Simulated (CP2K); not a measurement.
# Inner-shell spectrum of nitrosonium, part 3 of 3

Where do the core excitations of nitrosonium lie (N K and O K edges), and which settings decide that?

CP2K 2026.2; core excitations of nitrosonium by linear-response TDDFT with core-valence separation.

So far. Step 10 (Another functional, O K edge): Against PBEh(45%) in aug-cc-pVTZ, the leading line moves by -16.59 eV, to 513.22 eV; the strength of O2's goes from 0.1145 to 0.0847. The next line of O2 over the strength cut lies 10.43 eV higher, against 14.31.

### 11. GW2X on another functional, N K edge

Level of this step: core excitations by linear-response TDDFT with core-valence separation, all-electron GAPW, PBE0, GW2X correction of the core level (CP2K).

Changed: functional from PBEh(45%) to PBE0 and GW2X switched on.

run.inp reads:

```
&GLOBAL
  PROJECT mol
  RUN_TYPE ENERGY
  PRINT_LEVEL LOW
  PREFERRED_DIAG_LIBRARY SCALAPACK
&END GLOBAL
&FORCE_EVAL
  &DFT
    BASIS_SET_FILE_NAME EMSL_BASIS_SETS
    POTENTIAL_FILE_NAME POTENTIAL
    AUTO_BASIS RI_XAS MEDIUM
    CHARGE 1
    &MGRID
      CUTOFF 300
      REL_CUTOFF 50
      NGRIDS 5
    &END MGRID
    &QS
      METHOD GAPW
    &END QS
    &POISSON
      PERIODIC NONE
      PSOLVER WAVELET
    &END POISSON
    &SCF
      SCF_GUESS ATOMIC
      EPS_SCF 1.0E-07
      MAX_SCF 60
    &END SCF
    &XC
      &XC_FUNCTIONAL
        &HYB_GGA_XC_PBEH
        &END HYB_GGA_XC_PBEH
      &END XC_FUNCTIONAL
      &HF
        FRACTION 0.25
        &MEMORY
          MAX_MEMORY 3600
        &END MEMORY
      &END HF
    &END XC
    &XAS_TDP
      &DONOR_STATES
        DEFINE_EXCITED BY_INDEX
        ATOM_LIST 1
        STATE_TYPES 1s
        N_SEARCH 2
        LOCALIZE
      &END DONOR_STATES
      TAMM_DANCOFF T
      N_EXCITED 30
      GRID N 150 200
      &KERNEL
        RI_REGION 3
        &XC_FUNCTIONAL
          &HYB_GGA_XC_PBEH
          &END HYB_GGA_XC_PBEH
        &END XC_FUNCTIONAL
        &EXACT_EXCHANGE
          FRACTION 0.25
        &END EXACT_EXCHANGE
      &END KERNEL
      &GW2X
      &END GW2X
    &END XAS_TDP
    &LOCALIZE
    &END LOCALIZE
  &END DFT
  &SUBSYS
    &CELL
      ABC 10 10 10
      PERIODIC NONE
    &END CELL
    &TOPOLOGY
      &CENTER_COORDINATES
      &END CENTER_COORDINATES
    &END TOPOLOGY
    &COORD
      N     0.000000    0.000000   -0.538584
      O    -0.000000   -0.000000    0.538584
    &END COORD
    &KIND N
      BASIS_SET aug-cc-pVTZ
      POTENTIAL ALL
    &END KIND
    &KIND O
      BASIS_SET aug-cc-pVTZ
      POTENTIAL ALL
    &END KIND
  &END SUBSYS
&END FORCE_EVAL
```

Launch:

```console
OMP_NUM_THREADS=2 cp2k.psmp -i run.inp -o run.out
```

Numbers of over 12 decimals in the logs are rounded to 6 here.

Log:

```text
[banner, memory and clock lines left out]
 [... set-up lines ...]
 [... banner ...]
 TOTAL NUMBERS AND MAXIMUM NUMBERS
  Total number of            - Atomic kinds:                                   2
                             - Atoms:                                          2
                             - Shell sets:                                    26
                             - Shells:                                        28
                             - Primitive Cartesian functions:                 44
                             - Cartesian basis functions:                    110
                             - Spherical basis functions:                     92
  Maximum angular momentum of the orbital basis functions:                     3
 SCF PARAMETERS         Density guess:                                    ATOMIC
                        max_scf:                                              60
                        max_scf_history:                                       0
                        max_diis:                                              4
                        eps_scf:                                        1.00E-07
                        eps_scf_history:                                0.00E+00
                        eps_diis:                                       1.00E-01
                        eps_eigval:                                     1.00E-05
                        level_shift [a.u.]:                             0.000000
                        Mixing method:                           DIRECT_P_MIXING
                        No outer SCF
 Extrapolation method: initial_guess
 Number of electrons:                                                         14
 Number of occupied orbitals:                                                  7
 Number of molecular orbitals:                                                 7
 Number of orbital functions:                                                 92
 Number of independent orbital functions:                                     92
 SCF WAVEFUNCTION OPTIMIZATION
  Step     Update method      Time    Convergence         Total energy    Change
     1 P_Mix/Diag. 0.40E+00    3.6     0.25991609      -124.7257176125 -1.25E+02
     2 P_Mix/Diag. 0.40E+00    0.7     0.13920854      -126.6106272703 -1.88E+00
     3 P_Mix/Diag. 0.40E+00    0.7     0.08367446      -127.7380803039 -1.13E+00
     4 P_Mix/Diag. 0.40E+00    0.7     0.05060604      -128.4189686443 -6.81E-01
     5 DIIS/Diag.  0.57E-01    0.7     0.02871055      -128.8297678484 -4.11E-01
     6 DIIS/Diag.  0.87E-01    0.7     0.00671256      -129.4457265313 -6.16E-01
[...]
9 DIIS/Diag.  0.53E-01    0.7     0.00594468      -129.4467644709 -1.46E-03
    10 DIIS/Diag.  0.90E-01    0.7     0.01021487      -129.4477211745 -9.57E-04
[...]
55 DIIS/Diag.  0.51E-01    0.7     0.02075389      -129.4434899673 -3.56E-03
[...]
58 P_Mix/Diag. 0.40E+00    0.7     0.01871978      -129.4374194062 -5.25E-03
    59 DIIS/Diag.  0.61E-01    0.7     0.02003027      -129.4418698982 -4.45E-03
    60 P_Mix/Diag. 0.40E+00    0.7     0.07809665      -129.4353837437  6.49E-03
  Leaving inner SCF loop after reaching    60 steps.
  Electronic density on regular grids:        -10.0051807092        3.9948192908
  Core density on regular grids:               15.0000000000        0.0000000000
  Hard and soft densities (Lebedev):          -50.7147849990      -46.7199693316
  Total Rho_soft + Rho1_hard - Rho1_soft      -13.9999963766
  Total charge density (r-space):               1.0000036234
  Total Rho_soft + Rho0_soft (g-space):         1.0000034558
  Overlap energy of the core charge distribution:               2.464e-06
  Self energy of the core charge distribution:               -120.709697
  Core Hamiltonian energy:                                    -14.900581
  Hartree energy:                                              24.337256
  Exchange-correlation energy:                                 -4.184206
  Hartree-Fock Exchange energy:                                -3.575340
  GAPW| Exc from hard and soft atomic rho1:                    -7.044007
  GAPW| local Eh = 1 center integrals:                         -3.358811
  Total energy:                                              -129.435384
 *******************************************************************************
 *   ___                                                                       *
 *  /   \                                                                      *
 * [ABORT]                                                                     *
 *  \___/     SCF run NOT converged. To continue the calculation regardless,   *
 *    |             please set the keyword IGNORE_CONVERGENCE_FAILURE.         *
 *  O/|                                                                        *
 * /| |                                                                        *
 * / \                                                            qs_scf.F:702 *
 *******************************************************************************
```

Wall time 46 s (2 threads of Arm Neoverse V2, shared host); peak memory 0.89 GiB.

No converged result was reached; the numbers in the log don't describe the system.

### 12. The N K edge level by level

```
           level  exact exchange (%)  N1 (eV)
             PBE                   0   383.69
       PBEh(45%)                  45   396.68
PBEh(45%) + GW2X                  45   403.76
```

Leading lines.

### 13. The O K edge level by level

```
           level  exact exchange (%)  O2 (eV)
             PBE                   0   513.22
       PBEh(45%)                  45   529.81
       PBEh(60%)                  60   535.21
PBEh(45%) + GW2X                  45   534.54
```

Leading lines.

### 14. Results

```
N 1s ionisation energy, PBEh(45%) + GW2X  : N1 424.95 eV
O 1s ionisation energy, PBEh(45%) + GW2X  : O2 554.81 eV
N K edge, leading lines, PBEh(45%) + GW2X : N1 403.76 eV
O K edge, leading lines, PBEh(45%) + GW2X : O2 534.54 eV
```

What this shows: At the N K edge the leading line of N1 moves from 383.7 eV (PBE) to 396.7 eV (PBEh(45%)); with GW2X it lies at 403.8 eV (PBEh(45%)). At the O K edge the leading line of O2 moves from 513.2 eV (PBE) to 535.2 eV (PBEh(60%)); with GW2X it lies at 534.5 eV (PBEh(45%)). Lines are vertical, at one geometry, with no vibrational structure. GW2X ionisation energies and lines can be off by 1 to 2 eV either way, and a good line position may hide errors that cancel. These values hold no scalar relativity, about 0.2 eV for N 1s. Rydberg lines, and the discretised continuum above threshold, depend on the basis and the box. The ion (charge +1) is isolated, with no counter-ion or solvent.

[Banner, clock and machine lines of the logs are left out without a mark of their own.]

[Logs are printed without paths, hosts, clocks, repeated set-up lines and the standing remarks that a program may print on its own settings, such as how far it seeks lower states.]

[Hosts, paths, dates, database ids (printed as entryN), source tags and the programs' standing remarks are cut or masked in the printed files.]
